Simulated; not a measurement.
```cif
data_bn
_symmetry_space_group_name_H-M 'Fm-3m'
_symmetry_Int_Tables_number 225
_cell_length_a 3.4824
_cell_length_b 3.4824
_cell_length_c 3.4824
_cell_angle_alpha 90.000
_cell_angle_beta 90.000
_cell_angle_gamma 90.000
_cell_volume 42.23
loop_
_atom_site_label
_atom_site_type_symbol
_atom_site_symmetry_multiplicity
_atom_site_Wyckoff_symbol
_atom_site_fract_x
_atom_site_fract_y
_atom_site_fract_z
_atom_site_occupancy
B1 B 4 a 0.00000 0.00000 0.00000 1
N1 N 4 b 0.50000 0.00000 0.00000 1
_calc_subject 'BN (model cell, started as rocksalt type): the cell at rest'
_calc_method 'DFT PBEsol, scalar-relativistic, plane waves, PAW; PAW set soft_1'
_calc_program 'unnamed code'
_calc_settings_of_one_run 'cutoff 420 eV, 12×12×12 k-mesh, fixed occupations, PAW set soft 1'
_calc_cost '4 runs, 5.2 s in all on 4 threads of Intel Xeon Platinum 8375C at 2.90GHz (Ice Lake), shared host (the runs of this entry)'
_calc_notes 'The structure was built from a prototype and need not be the compound’s stable phase. The PAW files were made for PBE and serve the other functionals too. The starting cell was built on a prototype and not taken from a measurement, so the phase need not exist.'
_calc_space_group_after_relaxation_within_0p01_a 'Fm-3m'
_calc_lattice_constant_a '3.482 Å'
_calc_lattice_constant_b '3.482 Å'
_calc_lattice_constant_c '3.482 Å'
_calc_volume_per_atom '5.28 Å³'
_calc_gap_on_the_k_mesh '1.28 eV'
```

[Logs are printed without paths, hosts, clocks, repeated set-up lines and the standing remarks that a program may print on its own settings, such as how far it seeks lower states.]

[Hosts, paths, dates, database ids (printed as entryN), source tags and the programs' standing remarks are cut or masked in the printed files.]
